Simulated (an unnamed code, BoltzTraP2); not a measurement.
# SnCl2 (invented, CdI2 type): deformation potentials from strained cells

Wanted: volume and shear deformation potentials of SnCl2 (invented, CdI2 type), with elastic constants from the same runs. The cell was relaxed beforehand at this level; its volume lies 10.8 % over that of the starting entry.

Program: the unnamed code. Level of theory: DFT PBEsol, scalar-relativistic, plane waves, PAW. Results are calculated unless marked as measured.

## (1) The starting structure

It takes space group P-3m1 (No. 164, trigonal). Conventional cell: a = 4.203 Å, b = 4.203 Å, c = 6.196 Å, α = 90.00°, β = 90.00°, γ = 120.00°. Sn has 6 Cl at 2.85 Å nearest. Nearest to Cl lie 3 Sn at 2.85 Å. Farther neighbours and most contacts between anions are not listed.

## (2) Tighter thresholds

The runs that follow take small differences, which need a base closer to rest than an ordinary relaxation gives.

File input.yaml:

```yaml
crystal:
  lattice:
    - [4.2029731253, 0.0, 0.0]
    - [-2.1014865626, 3.6398814979, 0.0]
    - [0.0, 0.0, 6.1955239824]
  atoms:
    - { symbol: Sn, position: [0.0, 0.0, 0.0] }
    - { symbol: Cl, position: [0.3333333333, 0.6666666667, 0.240191385] }
    - { symbol: Cl, position: [0.6666666667, 0.3333333333, 0.759808615] }
kpoints:
  mp_grid: { grid: [9, 9, 6] }
hamiltonian:
  xc: pbesol
scf:
  occupations: { method: fixed }
output:
  forces: true
  stress: true
  eigenvalues: true
relax:
  adjacent_minimum: "off"
  f_tol: 0.001
  max_steps: 60
  cell: { stress_tol: 0.01 }
```

Run with:

```bash
> dft run input.yaml --threads 2 --pin off --max-ram 5120MiB --backend cpu --events-out ev --progress --plain --runs-dir out
```

Numbers of over 12 decimals in the logs are rounded to 6 here.

Log:

```text
Engine: dft, x86_64-unknown-linux-gnu
Pseudopotentials: kind: paw
Pseudopotential: Sn, paw, valence charge 14, recommended cutoff 420 eV (normal), Sn.paw
Pseudopotential: Cl, paw, valence charge 7, recommended cutoff 420 eV (normal), Cl.paw
Functional definition: PBEsol
  exchange = pbesol_x
  correlation = pbesol_c
Crystal: 3 atoms, lattice volume = 94.781 Å³
[...]
F+E_penalty+E_count = -8074.19985667 eV   max|allowed force component| = 3.580e-4 eV/Å   (the final SCF, on the basis selected at the relaxed cell)
  cell:  # Å, volume = 94.8169 Å³
    - [4.204002, -2.8874782200898936e-11, 0]
    - [-2.102001, 3.640773, 0]
    - [0, 0, 6.194828]
  atoms:
    - { symbol: Sn, position: [0, 0, 0] }
    - { symbol: Cl, position: [0.333333, 0.666667, 0.240060] }
    - { symbol: Cl, position: [0.666667, 0.333333, 0.759940] }
[key lines of the parts left out:]
SCF converged after 5 iterations
Free energy (F): -8074.199857 eV
Fermi energy:    2.927074 eV
P = ⅓ Tr σ = 0.0035 GPa (0.035 kbar)
```

It took 6.1 s on 2 threads of Intel Xeon Platinum 8488C (Sapphire Rapids), shared host; peak memory 0.48 GiB; 12 s of CPU time.

Little changed from the start: no atom moved by 0.005 Å and no cell edge by 0.1 %.

This step gave:

- free energy: -8074.1999 eV
- pressure: 0.003507 GPa
- energy per atom: -2691.4000 eV
- volume per atom: 31.61 Å³
- VBM k: 0.3333, 0.3333, -0.5
- CBM k: 0, 0, -0.5
- gap on the ground-state mesh: 2.039 eV
- direct gap on the ground-state mesh: 2.603 eV

## (3) Effective masses

Central differences along 13 directions give the curvature at each extremum. Two step lengths are used, which the caption names.

File input.yaml:

```yaml
crystal:
  lattice:
    - [4.2040021471, 0.0, 0.0]
    - [-2.1020010735, 3.640772657, 0.0]
    - [0.0, 0.0, 6.1948275746]
  atoms:
    - { symbol: Sn, position: [0.0, 0.0, 0.0] }
    - { symbol: Cl, position: [0.3333333333, 0.6666666667, 0.2400596273] }
    - { symbol: Cl, position: [0.6666666667, 0.3333333333, 0.7599403727] }
kpoints:
  mp_grid: { grid: [9, 9, 6] }
hamiltonian:
  xc: pbesol
scf:
  occupations: { method: gaussian, width: 0.01 }
  n_extra_bands: 9
output:
  eigenvalues: true
  eigenstates:
    kpoints:
      - [0.0, 0.0, -0.5]
      - [0.005352702, -0.002676351, -0.5]
      - [0.0, 0.004635576, -0.5]
      - [0.0, 0.0, -0.492112501]
      - [0.003784932, 0.001385381, -0.5]
      - [0.003784932, -0.005170313, -0.5]
      - [0.003784932, -0.001892466, -0.494422696]
      - [0.003784932, -0.001892466, -0.505577304]
      [... 98 more points cut here ...]
checkpoint:
  read: start.run
  write: ck
  compress: false
  write_wavefunctions: false
  write_every: 100000
```

Log:

```text
Warning: checkpoint.read: basis.xc_grid differs: saved 2, current 1 (points along each axis for each point of the dense box; where the key is left out runs that use forces, runs that use the stress, dielectric runs by a finite field, finite-displacement phonons, runs of phonons.displacement_patterns under a GGA or a meta-GGA, phonons by method: dfpt, dielectric runs by the response, runs on support functions, runs on [...]
[...]
--- Band table (eV; the first three rows and the last of 62) ---
  k-point 0: bands = [... 10 lower, 0.6529, 0.6529, 1.2326, 1.6779, 5.1467, 6.8858, 6.8858, 10.0577, ... 5 higher]
  k-point 1: bands = [... 10 lower, 0.6776, 0.6776, 0.9787, 1.9354, 5.1042, 6.8611, 6.8611, 10.2083, ... 5 higher]
  k-point 2: bands = [... 10 lower, 0.6831, 0.7080, 0.7080, 2.2408, 5.0141, 6.8128, 6.8128, 10.6413, ... 5 higher]
  k-point 61: bands = [... 10 lower, -0.4211, 1.0170, 1.0170, 2.9271, 7.0226, 7.0226, 7.4284, 11.2195, ... 5 higher]
[key lines of the parts left out:]
SCF converged after 3 iterations
Free energy (F): -8074.199873 eV
Fermi energy:    3.946574 eV
```

It took 4.2 s on 2 threads; peak memory 0.46 GiB.

Numbers from this step:

```yaml
gap: 2.039 eV
least_direct_gap_at_the_extrema: 2.603 eV
```

Principal masses from central differences at 0.008 and 0.03 1/Å; none where several bands meet, where no mass tensor could be fitted or where the gap at the point is too small for a parabola. Band extrema:

```
      band  point      k1      k2    k3  valleys in the zone  degeneracy  E - E_VBM (eV)  direct gap there (eV)  m1 (m_e)  m2 (m_e)  m3 (m_e)  DOS mass of one valley (m_e)  conductivity mass (m_e)  non-parabolicity (1/eV)
conduction      A       0       0  -0.5                    1           1           2.039                  2.603     0.398     0.398      2.03                         0.685                    0.543                        -
   valence      H  0.3333  0.3333  -0.5                    2           1               0                  4.096      1.02      1.02      1.96                          1.27                     1.21                        -
```

The refined gap is 2.039 eV, within a few meV of the value on the ground-state mesh.

## (4) Strained cell: uniform, +0.5 %

Uniform scaling of the cell gives the volume potentials and the stiffness against it.

The cell differs from the one that the last finished run ended in (a 4.204 → 4.225 Å, b 4.204 → 4.225 Å, c 6.195 → 6.226 Å).

File input.yaml:

```yaml
crystal:
  lattice:
    - [4.2250221579, 0.0, 0.0]
    - [-2.1125110789, 3.6589765203, 0.0]
    - [0.0, 0.0, 6.2258017124]
  atoms:
    - { symbol: Sn, position: [0.0, 0.0, 0.0] }
    - { symbol: Cl, position: [0.3333333333, 0.6666666667, 0.2400596273] }
    - { symbol: Cl, position: [0.6666666667, 0.3333333333, 0.7599403727] }
kpoints:
  mp_grid: { grid: [6, 6, 4] }
hamiltonian:
  xc: pbesol
scf:
  occupations: { method: gaussian, width: 0.01 }
  n_extra_bands: 6
output:
  forces: true
  stress: true
  eigenvalues: true
  eigenstates: { kpoints: [[0.0, 0.0, 0.5], [0.333333333, 0.333333333, 0.5]] }
  write_potential: true
  volumetric_format: npy
relax:
  adjacent_minimum: "off"
  f_tol: 0.002
  max_steps: 30
```

Log:

```text
[...]
k-point 23: bands = [... 10 lower, -0.5196, 0.8912, 0.8912, 2.7772, 6.9246, 6.9246, 7.2486, 11.0376, ... 2 higher]
--- Relaxed structure (4 steps of the walk, 4 accepted, 0 SCFs on fresh bases) ---
  F+E_penalty+E_count = -8074.19920218 eV   max|allowed force component| = 5.628e-4 eV/Å
  atoms:
    - { symbol: Sn, position: [0, 0, 0.0] }
    - { symbol: Cl, position: [0.333333, 0.666667, 0.236723] }
    - { symbol: Cl, position: [0.666667, 0.333333, 0.763277] }
[key lines of the parts left out:]
SCF converged after 3 iterations
Free energy (F): -8074.199202 eV
Fermi energy:    3.793647 eV
P = ⅓ Tr σ = -0.1383 GPa (-1.383 kbar)
```

Run time: 3.6 s. Hardware: 2 threads; peak memory 0.43 GiB.

Relaxation path:

```
step  energy less that of the first step (eV)  largest force component (eV/Å)
   1                                   0.0000                          0.0787
   2                                  -0.0013                          0.0355
   3                                  -0.0016                          0.0006
   4                                  -0.0016                          0.0006
```

The run keeps the 12 symmetry operations that it works with, so distortions that break them were not tested.

The atoms that moved most (Å):

```
atom     dx     dy      dz  length
 Cl3  0.000  0.000   0.021   0.021
 Cl2  0.000  0.000  -0.021   0.021
```

Final coordinates:

```cif
data_structure
_symmetry_space_group_name_H-M 'P 1'
_symmetry_Int_Tables_number 1
_cell_length_a 4.2250
_cell_length_b 4.2250
_cell_length_c 6.2258
_cell_angle_alpha 90.000
_cell_angle_beta 90.000
_cell_angle_gamma 120.000
_cell_volume 96.25
loop_
_atom_site_label
_atom_site_type_symbol
_atom_site_fract_x
_atom_site_fract_y
_atom_site_fract_z
_atom_site_occupancy
Sn1 Sn 0.00000 0.00000 0.00000 1
Cl2 Cl 0.33333 0.66667 0.23672 1
Cl3 Cl 0.66667 0.33333 0.76328 1
```

From the run's Fermi level; bands 1 to 14 are filled. Levels at the listed points:

```
    k1      k2   k3  band 12 (eV)  band 13 (eV)  band 14 (eV)  band 15 (eV)  band 16 (eV)  band 17 (eV)
     0       0  0.5        -3.223        -3.223        -1.624         1.016         2.828         2.828
0.3333  0.3333  0.5        -2.902        -2.902        -1.016         3.131         3.131         3.455
```

The pressure is -0.14 GPa.

First to last step the energy falls by 0.002 eV; the largest move, 0.021 Å, is that of Cl3 and 1 other atom alike.

## (5) Strained cell: uniform, -0.5 %

The same strain reversed: the difference of the two runs gives the linear term.

The cell differs from the one that the last finished run ended in (a 4.225 → 4.183 Å, b 4.225 → 4.183 Å, c 6.226 → 6.164 Å).

input.yaml, as its differences from that of step 4:

```diff
@@ -2,5 +2,5 @@
   lattice:
-    - [4.2250221579, 0.0, 0.0]
-    - [-2.1125110789, 3.6589765203, 0.0]
-    - [0.0, 0.0, 6.2258017124]
+    - [4.1829821364, 0.0, 0.0]
+    - [-2.0914910682, 3.6225687937, 0.0]
+    - [0.0, 0.0, 6.1638534367]
   atoms:
```

Log:

```text
[...]
Crystal: 3 atoms, lattice volume = 93.402 Å³
Basis set: ecut = 420 eV, 1827 PW (Γ), exchange–correlation on 60×60×90 points (8 copies of the dense FFT grid, shifted against one another)
Bands: 20, of which v1, the nominal top of the filled ones, is band 14 counted from 1 (13 counted from 0)
Symmetry: 12 space group operations
[...]
k-point 23: bands = [... 10 lower, -0.3199, 1.1476, 1.1476, 3.0795, 7.1194, 7.1194, 7.6095, 11.4069, ... 2 higher]
--- Relaxed structure (4 steps of the walk, 4 accepted, 0 SCFs on fresh bases) ---
  F+E_penalty+E_count = -8074.19914244 eV   max|allowed force component| = 5.841e-4 eV/Å
  atoms:
    - { symbol: Sn, position: [0, 0, 0.0] }
    - { symbol: Cl, position: [0.333333, 0.666667, 0.243468] }
    - { symbol: Cl, position: [0.666667, 0.333333, 0.756532] }
[key lines of the parts left out:]
SCF converged after 3 iterations
Free energy (F): -8074.199142 eV
Fermi energy:    4.102738 eV
P = ⅓ Tr σ = 0.1477 GPa (1.477 kbar)
```

Elapsed: 3.4 s, on 2 threads; peak memory 0.44 GiB.

Step by step:

```
step  energy less that of the first step (eV)  largest force component (eV/Å)
   1                                   0.0000                          0.0832
   2                                  -0.0012                          0.0444
   3                                  -0.0017                          0.0006
   4                                  -0.0017                          0.0006
```

Forces are held to the 12 operations that the run works with; a distortion that breaks them can't arise in this run.

The atoms that moved most (Å):

```
atom     dx     dy      dz  length
 Cl2  0.000  0.000   0.021   0.021
 Cl3  0.000  0.000  -0.021   0.021
```

The relaxed structure:

```cif
data_structure
_symmetry_space_group_name_H-M 'P 1'
_symmetry_Int_Tables_number 1
_cell_length_a 4.1830
_cell_length_b 4.1830
_cell_length_c 6.1639
_cell_angle_alpha 90.000
_cell_angle_beta 90.000
_cell_angle_gamma 120.000
_cell_volume 93.40
loop_
_atom_site_label
_atom_site_type_symbol
_atom_site_fract_x
_atom_site_fract_y
_atom_site_fract_z
_atom_site_occupancy
Sn1 Sn 0.00000 0.00000 0.00000 1
Cl2 Cl 0.33333 0.66667 0.24347 1
Cl3 Cl 0.66667 0.33333 0.75653 1
```

From the run's Fermi level; bands 1 to 14 are filled. Levels at the listed points:

```
    k1      k2   k3  band 12 (eV)  band 13 (eV)  band 14 (eV)  band 15 (eV)  band 16 (eV)  band 17 (eV)
     0       0  0.5        -3.228        -3.228         -1.54         1.023         2.857         2.857
0.3333  0.3333  0.5        -2.955        -2.955        -1.023         3.017         3.017         3.507
```

The pressure is 0.15 GPa.

## (6) Strained cell: along x, +0.5 %

A stretch along x gives the potentials and stresses for that axis.

The cell differs from the one that the last finished run ended in (a 4.183 → 4.225 Å, b 4.183 → 4.209 Å, c 6.164 → 6.195 Å).

input.yaml, as its differences from that of step 5:

```diff
@@ -2,5 +2,5 @@
   lattice:
-    - [4.1829821364, 0.0, 0.0]
-    - [-2.0914910682, 3.6225687937, 0.0]
-    - [0.0, 0.0, 6.1638534367]
+    - [4.2250221579, 0.0, 0.0]
+    - [-2.1125110789, 3.640772657, 0.0]
+    - [0.0, 0.0, 6.1948275746]
   atoms:
```

Log:

```text
[...]
Crystal: 3 atoms, lattice volume = 95.291 Å³
Basis set: ecut = 420 eV, 1859 PW (Γ), exchange–correlation on 60×60×90 points (8 copies of the dense FFT grid, shifted against one another)
Bands: 20, of which v1, the nominal top of the filled ones, is band 14 counted from 1 (13 counted from 0)
Symmetry: 4 space group operations
[...]
k-point 46: bands = [... 10 lower, -0.0172, 0.6435, 0.9571, 2.6573, 6.3684, 7.3254, 7.5773, 9.7070, ... 2 higher]
--- Relaxed structure (3 steps of the walk, 3 accepted, 0 SCFs on fresh bases) ---
  F+E_penalty+E_count = -8074.19959452 eV   max|allowed force component| = 1.480e-3 eV/Å
  atoms:
    - { symbol: Sn, position: [0, 0, 0.0] }
    - { symbol: Cl, position: [0.333805, 0.667610, 0.238943] }
    - { symbol: Cl, position: [0.666195, 0.332390, 0.761057] }
[key lines of the parts left out:]
SCF converged after 4 iterations
Free energy (F): -8074.199595 eV
Fermi energy:    3.893855 eV
P = ⅓ Tr σ = -0.0612 GPa (-0.612 kbar)
```

It took 5.2 s on 2 threads; peak memory 0.47 GiB.

The steps of the relaxation:

```
step  energy less that of the first step (eV)  largest force component (eV/Å)
   1                                   0.0000                          0.0259
   2                                  -0.0002                          0.0124
   3                                  -0.0002                          0.0015
```

Forces are held to the 4 operations that the run works with; a distortion that breaks them can't arise in this run.

The relaxed structure:

```cif
data_structure
_symmetry_space_group_name_H-M 'P 1'
_symmetry_Int_Tables_number 1
_cell_length_a 4.2250
_cell_length_b 4.2093
_cell_length_c 6.1948
_cell_angle_alpha 90.000
_cell_angle_beta 90.000
_cell_angle_gamma 120.124
_cell_volume 95.29
loop_
_atom_site_label
_atom_site_type_symbol
_atom_site_fract_x
_atom_site_fract_y
_atom_site_fract_z
_atom_site_occupancy
Sn1 Sn 0.00000 0.00000 0.00000 1
Cl2 Cl 0.33380 0.66761 0.23894 1
Cl3 Cl 0.66620 0.33239 0.76106 1
```

From the run's Fermi level; bands 1 to 14 are filled. Levels at the listed points:

```
    k1      k2   k3  band 12 (eV)  band 13 (eV)  band 14 (eV)  band 15 (eV)  band 16 (eV)  band 17 (eV)
     0       0  0.5         -3.23         -3.22        -1.599         1.016         2.825         2.843
0.3333  0.3333  0.5        -2.916         -2.91        -1.016         3.092         3.111         3.467
```

## (7) Strained cell: along x, -0.5 %

The opposite sign, so that central differences cancel the even orders.

The cell differs from the one that the last finished run ended in (a 4.225 → 4.183 Å, b 4.209 → 4.199 Å, γ 120.1 → 119.9°).

input.yaml, as its differences from that of step 6:

```diff
@@ -2,4 +2,4 @@
   lattice:
-    - [4.2250221579, 0.0, 0.0]
-    - [-2.1125110789, 3.640772657, 0.0]
+    - [4.1829821364, 0.0, 0.0]
+    - [-2.0914910682, 3.640772657, 0.0]
     - [0.0, 0.0, 6.1948275746]
```

Log:

```text
[...]
Crystal: 3 atoms, lattice volume = 94.343 Å³
Basis set: ecut = 420 eV, 1831 PW (Γ), exchange–correlation on 60×60×90 points (8 copies of the dense FFT grid, shifted against one another)
Bands: 20, of which v1, the nominal top of the filled ones, is band 14 counted from 1 (13 counted from 0)
Symmetry: 4 space group operations
[...]
k-point 46: bands = [... 10 lower, 0.0539, 0.7079, 1.0241, 2.7390, 6.4446, 7.3804, 7.6776, 9.7678, ... 2 higher]
--- Relaxed structure (3 steps of the walk, 3 accepted, 0 SCFs on fresh bases) ---
  F+E_penalty+E_count = -8074.19956035 eV   max|allowed force component| = 1.551e-3 eV/Å
  atoms:
    - { symbol: Sn, position: [0.0, 0.0, 0.0] }
    - { symbol: Cl, position: [0.332854, 0.665708, 0.241208] }
    - { symbol: Cl, position: [0.667146, 0.334292, 0.758792] }
[key lines of the parts left out:]
SCF converged after 4 iterations
Free energy (F): -8074.199560 eV
Fermi energy:    3.999383 eV
P = ⅓ Tr σ = 0.0657 GPa (0.657 kbar)
```

Elapsed: 5.1 s, on 2 threads; peak memory 0.47 GiB.

The steps of the relaxation:

```
step  energy less that of the first step (eV)  largest force component (eV/Å)
   1                                   0.0000                          0.0275
   2                                  -0.0002                          0.0138
   3                                  -0.0002                          0.0016
```

Forces are held to the 4 operations that the run works with; a distortion that breaks them can't arise in this run.

The relaxed structure:

```cif
data_structure
_symmetry_space_group_name_H-M 'P 1'
_symmetry_Int_Tables_number 1
_cell_length_a 4.1830
_cell_length_b 4.1988
_cell_length_c 6.1948
_cell_angle_alpha 90.000
_cell_angle_beta 90.000
_cell_angle_gamma 119.876
_cell_volume 94.34
loop_
_atom_site_label
_atom_site_type_symbol
_atom_site_fract_x
_atom_site_fract_y
_atom_site_fract_z
_atom_site_occupancy
Sn1 Sn 0.00000 0.00000 0.00000 1
Cl2 Cl 0.33285 0.66571 0.24121 1
Cl3 Cl 0.66715 0.33429 0.75879 1
```

From the run's Fermi level; bands 1 to 14 are filled. Levels at the listed points:

```
    k1      k2   k3  band 12 (eV)  band 13 (eV)  band 14 (eV)  band 15 (eV)  band 16 (eV)  band 17 (eV)
     0       0  0.5        -3.232        -3.221        -1.566         1.023         2.843         2.862
0.3333  0.3333  0.5        -2.948        -2.942        -1.023         3.039         3.058         3.497
```

## (8) Strained cell: along z, +0.5 %

A stretch along z gives the potentials and stresses for that axis.

The cell differs from the one that the last finished run ended in (a 4.183 → 4.204 Å, c 6.195 → 6.226 Å; other edges change by under 0.2 %).

input.yaml, as its differences from that of step 7:

```diff
@@ -2,5 +2,5 @@
   lattice:
-    - [4.1829821364, 0.0, 0.0]
-    - [-2.0914910682, 3.640772657, 0.0]
-    - [0.0, 0.0, 6.1948275746]
+    - [4.2040021471, 0.0, 0.0]
+    - [-2.1020010735, 3.640772657, 0.0]
+    - [0.0, 0.0, 6.2258017124]
   atoms:
```

Log:

```text
[...]
Crystal: 3 atoms, lattice volume = 95.291 Å³
Basis set: ecut = 420 eV, 1851 PW (Γ), exchange–correlation on 60×60×90 points (8 copies of the dense FFT grid, shifted against one another)
Bands: 20, of which v1, the nominal top of the filled ones, is band 14 counted from 1 (13 counted from 0)
Symmetry: 12 space group operations
[...]
k-point 23: bands = [... 10 lower, -0.4617, 0.9628, 0.9628, 2.8750, 6.9784, 6.9784, 7.3844, 11.1641, ... 2 higher]
--- Relaxed structure (3 steps of the walk, 3 accepted, 0 SCFs on fresh bases) ---
  F+E_penalty+E_count = -8074.19975770 eV   max|allowed force component| = 8.638e-5 eV/Å
  atoms:
    - { symbol: Sn, position: [0, 0, 0] }
    - { symbol: Cl, position: [0.333333, 0.666667, 0.238931] }
    - { symbol: Cl, position: [0.666667, 0.333333, 0.761069] }
[key lines of the parts left out:]
SCF converged after 4 iterations
Free energy (F): -8074.199758 eV
Fermi energy:    3.898067 eV
P = ⅓ Tr σ = -0.0088 GPa (-0.088 kbar)
```

Run time: 2.9 s. Hardware: 2 threads; peak memory 0.44 GiB.

(Continued in part 2 of 2.)

[Launcher and loader lines and one remark on files are left out of these logs.]

[Logs are printed without paths, hosts, clocks, repeated set-up lines and the standing remarks that a program may print on its own settings, such as how far it seeks lower states.]

[Hosts, paths, dates, database ids (printed as entryN), source tags and the programs' standing remarks are cut or masked in the printed files.]
